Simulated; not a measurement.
# 1T-CrSe2 monolayer in a perpendicular field

What dipole does a perpendicular field induce in the 1T-CrSe2 monolayer? A positive field points along +c.

Program: an electronic-structure code. Level of theory: plane-wave DFT, PBE+U-D3(BJ), built-in PAW. Results are calculated unless marked as measured.

Report form: the programs' logs are mostly left out.

### Step 1. The starting structure

The cell holds 3 atoms: 2 Se and 1 Cr. Its edges and angles: a = 3.210 Å, b = 3.210 Å, c = 21.269 Å, α = 90.0°, β = 90.0°, γ = 120.0°. Vacuum lies along c.

### Step 2. Relaxation

The starting cell is a guess, so the in-plane lattice and the atoms are relaxed first, with the slab cut off from its images along the normal. The program lengthens the vector along the normal by itself, so c and the volume that it reports differ from the typed ones.

input.yaml

```yaml
crystal:
  lattice:
    - [3.21, 0.0, 0.0]
    - [-1.605, 2.7799415461, 0.0]
    - [0.0, 0.0, 21.2687251337]
  atoms:
    - { symbol: Se, position: [0.6666666667, 0.3333333333, 0.4231565335] }
    - { symbol: Cr, position: [0.0, 0.0, 0.5], spin: 3.0 }
    - { symbol: Se, position: [0.3333333333, 0.6666666667, 0.5768434665] }
  periodic: [true, true, false]
magnetization:
  spin_polarized: true
kpoints:
  mp_grid: { grid: [12, 12, 1] }
hamiltonian:
  xc: pbe
  dispersion: d3bj
  hubbard: { sites: [{ species: Cr, l: d, u_eff: 3.0 }] }
scf:
  occupations: { method: fermi_dirac, width: 0.05 }
  convergence: { dr2_threshold: 1.0e-09 }
relax:
  f_tol: 0.004
  max_steps: 90
  cell: {}
output:
  write_potential: true
  write_density: true
  volumetric_format: npy
```

Command:

```bash
$ dft run input.yaml --threads 4 --pin off --max-ram 6144MiB --backend cpu --events-out ev --progress --plain --runs-dir out
```

It took 2 min on 4 threads of Arm Neoverse V2, shared host; peak memory 0.9 GiB; 7.5 min of CPU time.

Step by step:

| step | energy less that of the first step (eV) | largest force component (eV/Å) | volume (Å³) |
| --- | --- | --- | --- |
| 1 | 0.0000 | 0.4259 | 270.72 |
| 2 | -0.1796 | 0.0640 | 297.18 |
| 3 | -0.2628 | 2.8091 | 304.88 |
| 4 | 0.0818 | 1.3052 | 332.96 |
| 5 | -0.2391 | 0.8032 | 317.99 |
| 6 | -0.3408 | 0.3764 | 311.50 |
| 7 | -0.3486 | 0.3092 | 311.03 |
| 8 | -0.3173 | 2.3253 | 306.75 |
| 9 | -0.3540 | 0.2173 | 311.90 |
| 10 | -0.3586 | 0.0581 | 312.68 |
| 11 | -0.3631 | 0.0410 | 309.64 |
| 12 | -0.3636 | 0.0036 | 308.93 |
| 13 | -0.3636 | 0.0215 | 308.50 |
| 14 | -0.3636 | 0.0018 | 308.72 |
| 15* | -0.3680 | 0.0024 | 308.72 |
| 16 | -0.3680 | 0.0005 | 309.08 |
| 17* | -0.3680 | 0.0005 | 309.08 |
| 17* | -0.3680 | 0.0005 | 309.08 |

Relaxation steps marked * repeat the geometry before them on a plane-wave basis chosen anew for their cell, so energy and pressure can jump there. Relaxation steps 4, 5, 8, 13 were tried and not accepted.

The run keeps the 12 symmetry operations that it works with, so distortions that break them were not tested.

| cell as run | before | after | change |
| --- | --- | --- | --- |
| a (Å) | 3.210 | 3.430 | +6.9 % |
| b (Å) | 3.210 | 3.430 | +6.9 % |

The atoms that moved most (Å, along periodic axes as changes of fractional coordinates times the final cell, across vacuum about the mean position):

| atom | dx | dy | dz | length |
| --- | --- | --- | --- | --- |
| Se1 | 0.000 | 0.000 | 0.055 | 0.055 |
| Se3 | 0.000 | 0.000 | -0.055 | 0.055 |

Final coordinates:

```xyz
3
Lattice="3.4299 0.0000 0.0000 -1.7149 2.9704 0.0000 0.0000 0.0000 30.3375" Properties=species:S:1:pos:R:3
Se    1.7149    0.9901    9.0550
Cr    0.0000    0.0000   10.6344
Se    0.0000    1.9802   12.2137
```

This step gave:

```yaml
energy_at_zero_smearing: -14316.1091 eV
total_moment: 2.553 μB
site_moments: -0.2648, 2.990, -0.2648 μB
```

Site moment by atom:

| atom | site moment (μB) |
| --- | --- |
| Se1 | -0.26 |
| Cr2 | 2.99 |
| Se3 | -0.26 |

The lattice constant a goes from 3.210 to 3.430 Å.

### Step 3. Atoms held, field 0

A sawtooth potential applies the field, turning back in the middle of the vacuum. With the dipole correction the typed value is the field outside the slab. The induced dipole is small, so the SCF threshold is tight.

The cell differs from the one that the last finished run ended in (c 30.337 → 21.159 Å).

input.yaml

```yaml
crystal:
  lattice:
    - [3.4298932211, 0.0, 0.0]
    - [-1.7149466106, 2.9703746618, 0.0]
    - [0.0, 0.0, 21.1586964401]
  atoms:
    - { symbol: Se, position: [0.6666666667, 0.3333333333, 0.4253570169], spin: -0.26 }
    - { symbol: Cr, position: [0.0, 0.0, 0.5], spin: 2.99 }
    - { symbol: Se, position: [0.3333333333, 0.6666666667, 0.5746429831], spin: -0.26 }
magnetization:
  spin_polarized: true
kpoints:
  mp_grid: { grid: [18, 18, 1] }
  band_path:
    path: [[0, 0, 0], [0.5, 0, 0], [0.33333333, 0.33333333, 0], [0, 0, 0]]
    npoints: 16
hamiltonian:
  xc: pbe
  dispersion: d3bj
  hubbard: { sites: [{ species: Cr, l: d, u_eff: 3.0 }] }
scf:
  occupations: { method: fermi_dirac, width: 0.02585 }
  convergence: { dr2_threshold: 1.0e-10 }
efield:
  axis: 3
  dipole_correction: true
  ramp_position: 0.97
  ramp_width: 0.06
  amplitude: 0
output:
  dos: { projected: true, e_range: [-6, 5] }
  bader: true
  write_potential: true
  write_density: true
  volumetric_format: npy
  elf: true
```

Wall time 32 s (4 threads); peak memory 0.89 GiB; 2.1 min of CPU time.

Numbers from this step:

```yaml
energy_at_zero_smearing: -14316.1129 eV
total_moment: 2.543 μB
site_moments: -0.2681, 2.990, -0.2681 μB
work_function_upper_face: 5.997 eV
dipole_along_the_normal: 3.87e-8 e·Å
```

Running mean over a fixed 2.8 Å (it still follows the layers) of the planar mean; the ramp of the sawtooth is left out. Table of electron's electrostatic potential energy less the Fermi level by z:

z (Å), electron's electrostatic potential energy less the Fermi level (eV) and a bar from the least value:
```
      3.0       6.00 ##############################
      3.5       6.00 ##############################
      4.0       6.00 ##############################
      4.5       6.00 ##############################
      5.0       5.99 ##############################
      5.5       5.99 ##############################
      6.0       5.95 ##############################
      6.5       5.77 #############################
      7.0       4.99 ###########################
      7.5       3.47 #######################
      8.0       1.76 ###################
      8.5      -0.01 ##############
      9.0      -2.08 ########
      9.5      -4.18 ###
     10.0      -5.02 
     10.5      -5.14 
     11.0      -5.08 
     11.5      -4.62 #
     12.0      -2.80 ######
     12.5      -0.60 ############
     13.0       1.20 #################
     13.5       2.94 ######################
     14.0       4.55 ##########################
     14.5       5.63 #############################
     15.0       5.92 ##############################
     15.5       5.98 ##############################
     16.0       5.99 ##############################
     16.5       6.00 ##############################
     17.0       6.00 ##############################
     17.5       6.00 ##############################
     18.0       6.00 ##############################
```

The density of states has structure finer than the step of the table below, so its rows give means over 0.25 eV, whole bins alone (the curve runs from -6 to 1.99 eV). Peaks (eV: height): total -3.240: 10.7, -2.440: 15.5, -2.200: 5.67, -1.670: 6.82, -1.120: 5.35, -0.820: 7.28, -0.540: 6.65; up -3.240: 9.39, -2.440: 15.1, -2.220: 4.02, -1.670: 4.76, -1.120: 3.15, -0.820: 5.06, -0.430: 3.55; down -3.410: 2.22, -3.160: 2.13, -2.280: 2.38, -1.670: 2.07, -1.040: 2.71, -0.600: 2.64, -0.540: 4.85.

The density of states by energy, zero at the Fermi level; means over each step; values in states/eV a cell:

| energy (eV) | total | up | down |
| --- | --- | --- | --- |
| -5.50 | 0 | 0 | 0 |
| -5.25 | 0.108 | 0.108 | 0 |
| -5.00 | 0.481 | 0.481 | 0 |
| -4.75 | 0.662 | 0.662 | 0 |
| -4.50 | 1.12 | 0.894 | 0.222 |
| -4.25 | 1.43 | 0.941 | 0.485 |
| -4.00 | 2.12 | 1.53 | 0.584 |
| -3.75 | 3.25 | 1.70 | 1.56 |
| -3.50 | 3.19 | 1.46 | 1.73 |
| -3.25 | 4.06 | 2.43 | 1.63 |
| -3.00 | 1.06 | 0.460 | 0.597 |
| -2.75 | 0.793 | 0.413 | 0.379 |
| -2.50 | 3.44 | 2.99 | 0.441 |
| -2.25 | 4.41 | 2.74 | 1.67 |
| -2.00 | 3.72 | 2.46 | 1.26 |
| -1.75 | 4.24 | 2.76 | 1.48 |
| -1.50 | 4.18 | 2.27 | 1.90 |
| -1.25 | 3.95 | 1.72 | 2.23 |
| -1.00 | 3.30 | 1.02 | 2.29 |
| -0.75 | 4.19 | 2.09 | 2.11 |
| -0.50 | 3.78 | 2.13 | 1.64 |
| -0.25 | 1.96 | 1.48 | 0.482 |
| 0.00 | 1.31 | 0.944 | 0.364 |
| 0.25 | 1.01 | 0.715 | 0.294 |
| 0.50 | 0.801 | 0.561 | 0.240 |
| 0.75 | 0.620 | 0.421 | 0.199 |
| 1.00 | 0.505 | 0.339 | 0.167 |
| 1.25 | 0.311 | 0.302 | 0.00973 |
| 1.50 | 0.257 | 0.257 | 0 |
| 1.75 | 0.997 | 0.997 | 0 |

Projected DOS per atom over height of the atomic layer and energy from the Fermi level. Layers: Se Cr Se from below.

Ten even steps from '_' (0.00 states/eV) to '@' (1.77 states/eV), each cell a mean:
```
..--..
______
..__..
..__..
::__::
::..::
++--++
%%++%%
**##**
##%%##
**@@**
**@@**
--**--
......
**%%**
##==##
--==--
::::::
......
______
______
______
```
Columns: height of the atomic layer (Å) from 9 to 12.2; rows upwards: energy from the Fermi level (eV) from -5.96 to 1.96.

Projected DOS per atom, spin up over height of the atomic layer and energy from the Fermi level. Layers: Se Cr Se from below.

Values in states/eV, 22 rows by 3 columns, each cell a mean:
```
0.33 0.58 0.33
0.12 0.04 0.12
0.14 0.03 0.14
0.18 0.06 0.18
0.26 0.11 0.26
0.36 0.22 0.36
0.69 0.52 0.69
0.56 0.72 0.56
0.29 0.87 0.29
0.43 1.21 0.43
0.51 1.48 0.51
0.54 1.58 0.54
0.40 1.14 0.40
0.08 0.27 0.08
0.36 1.26 0.36
0.54 0.66 0.54
0.39 0.64 0.39
0.25 0.44 0.25
0.19 0.30 0.19
0.10 0.15 0.10
0.00 0.00 0.00
0.00 0.00 0.00
```
Columns: height of the atomic layer (Å) from 9 to 12.2; rows upwards: energy from the Fermi level (eV) from -5.96 to 1.96.

Projected DOS per atom, spin down over height of the atomic layer and energy from the Fermi level. Layers: Se Cr Se from below.

Values in states/eV, 22 rows by 3 columns, each cell a mean:
```
0.00 0.00 0.00
0.00 0.00 0.00
0.05 0.00 0.05
0.09 0.02 0.09
0.12 0.03 0.12
0.16 0.04 0.16
0.34 0.07 0.34
0.90 0.34 0.90
0.91 0.40 0.91
0.88 0.34 0.88
0.57 0.21 0.57
0.67 0.19 0.67
0.20 0.06 0.20
0.21 0.06 0.21
0.72 0.18 0.72
0.73 0.16 0.73
0.29 0.11 0.29
0.16 0.07 0.16
0.00 0.00 0.00
0.00 0.00 0.00
0.00 0.00 0.00
0.00 0.00 0.00
```
Columns: height of the atomic layer (Å) from 9 to 12.2; rows upwards: energy from the Fermi level (eV) from -5.96 to 1.96.

Deep bands are left out, so band numbers here count from the lowest band kept and differ from the log's. Electronic bands along the path, in eV, zero at the Fermi level; # counts the bands kept:

| point | up #6 | up #7 | up #8 | up #9 | down #3 | down #4 | down #5 | down #6 |
| --- | --- | --- | --- | --- | --- | --- | --- | --- |
| Γ | -1.39 | -0.92 | 1.54 | 1.54 | -0.57 | -0.57 | 1.17 | 1.17 |
| halfway | -1.70 | -0.59 | -0.18 | 0.87 | -1.95 | -0.78 | -0.74 | 0.13 |
| M | -1.38 | -1.26 | -0.88 | -0.25 | -1.62 | -1.49 | -1.05 | -0.48 |
| halfway | -1.85 | -1.10 | -0.76 | -0.49 | -1.89 | -1.69 | -1.48 | -1.41 |
| K | -2.14 | -1.34 | -0.62 | -0.62 | -3.26 | -2.51 | -1.42 | -1.42 |
| halfway | -1.66 | -0.74 | -0.19 | 0.34 | -2.20 | -1.11 | -0.89 | -0.50 |
| Γ | -1.39 | -0.92 | 1.54 | 1.54 | -0.57 | -0.57 | 1.17 | 1.17 |

Spin density in the ca plane at fractional y = 0.000, with atoms of Cr within 0.2 Å of it.

Values in e/Å³, 5 rows by 16 columns, each cell a mean:
```
0.0 0.0 0.0 0.0 0.0 0.0 0.0 0.0 0.9 0.9 0.0 0.0 0.0 0.0 0.0 0.0
0.0 0.0 0.0 0.0 0.0 0.0 0.0 0.0 0.1 0.1 0.0 0.0 0.0 0.0 0.0 0.0
0.0 0.0 0.0 0.0 0.0 0.0 0.0 0.0 0.0 0.0 0.0 0.0 0.0 0.0 0.0 0.0
0.0 0.0 0.0 0.0 0.0 0.0 0.0 0.0 0.2 0.1 0.0 0.0 0.0 0.0 0.0 0.0
0.0 0.0 0.0 0.0 0.0 0.0 0.0 0.0 1.4 1.3 0.0 0.0 0.0 0.0 0.0 0.0
```
Columns run along c (16.0 Å, from fractional 0.08 to 0.84 of the cell), rows up along a (3.4 Å). Atoms in or near the plane, at fractional coordinates: Cr at (0.50, 0.00).

ELF in the ca plane at fractional y = 0.000, with atoms of Cr within 0.2 Å of it. It is the smooth field of the valence electrons, not physical close to the nuclei.

Ten even steps from '0' (0.00) to '9' (0.93), each cell a mean:
```
00000000000000000001113798411100000000000000
00000000000000000123431354224321000000000000
00000000000000012456664211356665310000000000
00000000000000024677776312577777531000000000
00000000000000025777776422577777631000000000
00000000000000013577775212467776420000000000
00000000000000001245552122245543100000000000
00000000000000000012222587312210000000000000
00000000000000000000113899611100000000000000
```
Columns run along c (16.0 Å, from fractional 0.08 to 0.84 of the cell), rows up along a (3.4 Å). Atoms in or near the plane, at fractional coordinates: Cr at (0.50, 0.00).

Electrostatic potential energy in the ca plane at fractional y = 0.000, with atoms of Cr within 0.2 Å of it. With pseudopotentials it is smooth inside the atoms' cores, unlike the true potential.

Ten even steps from '0' (-32 eV) to '9' (4 eV), each cell a mean:
```
99999999999999999999973000168999999999999999
99999999999999999999886201478999999999999999
99999999999999999998888767788889999999999999
99999999999999999987678888876689999999999999
99999999999999999986678899876679999999999999
99999999999999999987778888887789999999999999
99999999999999999998887534688899999999999999
99999999999999999999984000278999999999999999
99999999999999999999972000068999999999999999
```
Columns run along c (16.0 Å, from fractional 0.08 to 0.84 of the cell; values clipped at the 3rd and 97th percentile), rows up along a (3.4 Å). Atoms in or near the plane, at fractional coordinates: Cr at (0.50, 0.00).

The work function of the upper face is 6.00 eV.

### Step 4. Single point, field 0.03 V/Å

Edit input.yaml of step 3 so:

```diff
@@ -28,6 +28,4 @@
   ramp_width: 0.06
-  amplitude: 0
+  amplitude: 0.03
 output:
-  dos: { projected: true, e_range: [-6, 5] }
-  bader: true
   write_potential: true
@@ -35,2 +33 @@
   volumetric_format: npy
-  elf: true
```

Run time: 24 s. Hardware: 4 threads; peak memory 0.9 GiB; 94 s of CPU time.

The dipole is 0.00913 e·Å.

### Step 5. Single point, field -0.03 V/Å

Edit input.yaml of step 4 so:

```diff
@@ -28,3 +28,3 @@
   ramp_width: 0.06
-  amplitude: 0.03
+  amplitude: -0.03
 output:
```

Elapsed: 26 s, on 4 threads; peak memory 0.89 GiB; 1.7 min of CPU time.

The dipole is -0.00913 e·Å.

### Step 6. Single point, field 0.15 V/Å

Edit input.yaml of step 5 so:

```diff
@@ -28,3 +28,3 @@
   ramp_width: 0.06
-  amplitude: -0.03
+  amplitude: 0.15
 output:
```

Run time: 27 s. Hardware: 4 threads; peak memory 0.89 GiB.

The dipole is 0.0457 e·Å.

### Step 7. Atoms held, field 0.25 V/Å

Edit input.yaml of step 6 so:

```diff
@@ -28,3 +28,3 @@
   ramp_width: 0.06
-  amplitude: 0.15
+  amplitude: 0.25
 output:
```

It took 27 s on 4 threads; peak memory 0.89 GiB; 1.7 min of CPU time.

The dipole is 0.0761 e·Å.

### Step 8. Single point, field -0.25 V/Å

Edit input.yaml of step 7 so:

```diff
@@ -28,4 +28,6 @@
   ramp_width: 0.06
-  amplitude: 0.25
+  amplitude: -0.25
 output:
+  dos: { projected: true, e_range: [-6, 5] }
+  bader: true
   write_potential: true
@@ -33 +35,2 @@
   volumetric_format: npy
+  elf: true
```

Wall time 32 s (4 threads); peak memory 0.89 GiB.

The dipole is -0.0761 e·Å.

### Step 9. Response, atoms held

This step: plane-wave DFT, PBE+U-D3(BJ), built-in PAW; response to a field along the normal, atoms held.

The dipoles give the slope, and the difference of two potentials shows where the field is screened.

This step gave:

| Quantity | Value |
| --- | --- |
| equivalent conductor thickness p/(ε₀AE) | 5.407 Å |
| distance between the outer atoms | 3.159 Å |

Table of dipole of the cell by applied field:

| applied field (V/Å) | dipole of the cell (e·Å) |
| --- | --- |
| -0.250 | -0.0761 |
| -0.030 | -0.00913 |
| 0.000 | 0 |
| 0.030 | 0.00913 |
| 0.150 | 0.0457 |
| 0.250 | 0.0761 |

The total moment stays at 2.54 μB for applied field from -0.25 to 0.25 V/Å.

Local field over the applied field, running mean. From the potentials at -0.03 and 0.03 V/Å; running mean over 2.5 Å. Table of local field over applied field by z:

z (Å), local field over applied field and a bar:
```
     4.11      0.999 ##############################
     4.41      0.999 ##############################
     4.85      0.997 ##############################
     5.14      0.994 ##############################
     5.58      0.985 ##############################
     5.88      0.972 #############################
     6.17      0.949 ############################
     6.61      0.886 ###########################
     6.91      0.817 ########################
     7.20      0.730 ######################
     7.64      0.579 #################
     7.93      0.475 ##############
     8.38      0.319 #########
     8.67      0.223 ######
     8.96      0.145 ####
     9.40      0.074 ##
     9.70      0.051 #
     9.99      0.037 
    10.43      0.023 
    10.73      0.023 
    11.17      0.037 
    11.46      0.051 #
    11.75      0.074 ##
    12.20      0.145 ####
    12.49      0.223 ######
    12.78      0.319 #########
    13.22      0.475 ##############
    13.52      0.579 #################
    13.96      0.730 ######################
    14.25      0.817 ########################
    14.55      0.886 ###########################
    14.99      0.949 ############################
    15.28      0.972 #############################
    15.58      0.985 ##############################
    16.02      0.994 ##############################
    16.31      0.997 ##############################
    16.75      0.999 ##############################
    17.04      0.999 ##############################
```

Electrons, planar mean, per unit field. Table of induced electron density by z:

z (Å), induced electron density (e/Å³ per V/Å) and a bar from the least value:
```
      4.5    0.00001 ##############
      5.0    0.00002 ##############
      5.5    0.00006 ###############
      6.0    0.00017 ###############
      6.5    0.00048 ################
      7.0    0.00122 ####################
      7.5    0.00265 ##########################
      8.0    0.00359 ##############################
      8.5    0.00168 ######################
      9.0    0.00074 #################
      9.5    0.00063 #################
     10.0   -0.00079 ###########
     10.5   -0.00014 ##############
     11.0    0.00081 ##################
     11.5   -0.00024 #############
     12.0   -0.00072 ###########
     12.5   -0.00112 #########
     13.0   -0.00325 
     13.5   -0.00314 
     14.0   -0.00161 #######
     14.5   -0.00065 ###########
     15.0   -0.00024 #############
     15.5   -0.00008 ##############
     16.0   -0.00003 ##############
     16.5   -0.00001 ##############
     17.0    0.00000 ##############
```

By hand: between -0.03 and 0.03 V/Å the dipole changes by 0.01827 e·Å, a slope of 0.3044 e·Å²/V. A perfect conductor of thickness t has p = ε₀AEt, so t = 180.95 × 0.3044 / 10.188 = 5.41 Å (e/ε₀ = 180.95 V·Å, A in Å²).

The induced dipole is that of a conductor 5.41 Å thick.

### Step 10. Relaxing in the field, field 0.1 V/Å

This step: plane-wave DFT, PBE+U-D3(BJ), built-in PAW.

Now the atoms may follow the field. A weak field makes forces of meV/Å to tens of meV/Å, so the force tolerance is set well below the usual one.

input.yaml, the sections that differ from step 8:

```yaml
kpoints:
  mp_grid: { grid: [12, 12, 1] }
efield:
  axis: 3
  dipole_correction: true
  ramp_position: 0.97
  ramp_width: 0.06
  amplitude: 0.1
relax:
  f_tol: 0.001
  max_steps: 60
output:
  write_potential: true
  write_density: true
  volumetric_format: npy
# crystal, magnetization, hamiltonian, scf: as in step 8
```

Elapsed: 31 s, on 4 threads; peak memory 0.66 GiB; 2 min of CPU time.

Hardly anything moved in the relaxation; the energy changed by under 0.2 meV an atom.

This step gave:

| Property | Result |
| --- | --- |
| energy at zero smearing | -14316.1099 eV |
| total moment | 2.580 μB |
| site moments | -0.2565, 2.992, -0.2572 μB |
| dipole along the normal | 0.03046 e·Å |

The relaxation took 5 steps and lowered the energy by 1.6e-7 eV; the largest force on the free atoms ends at 2.1e-4 eV/Å.

The dipole is 0.0305 e·Å.

[end of part 1 of 2]

[Logs are printed without paths, hosts, clocks, repeated set-up lines and the standing remarks that a program may print on its own settings, such as how far it seeks lower states.]

[Hosts, paths, dates, database ids (printed as entryN), source tags and the programs' standing remarks are cut or masked in the printed files.]

[Maps of the electrostatic potential energy from the program leave out the sawtooth potential of an applied field or a dipole correction, so their vacuum need not be flat; planar profiles and work functions include it.]
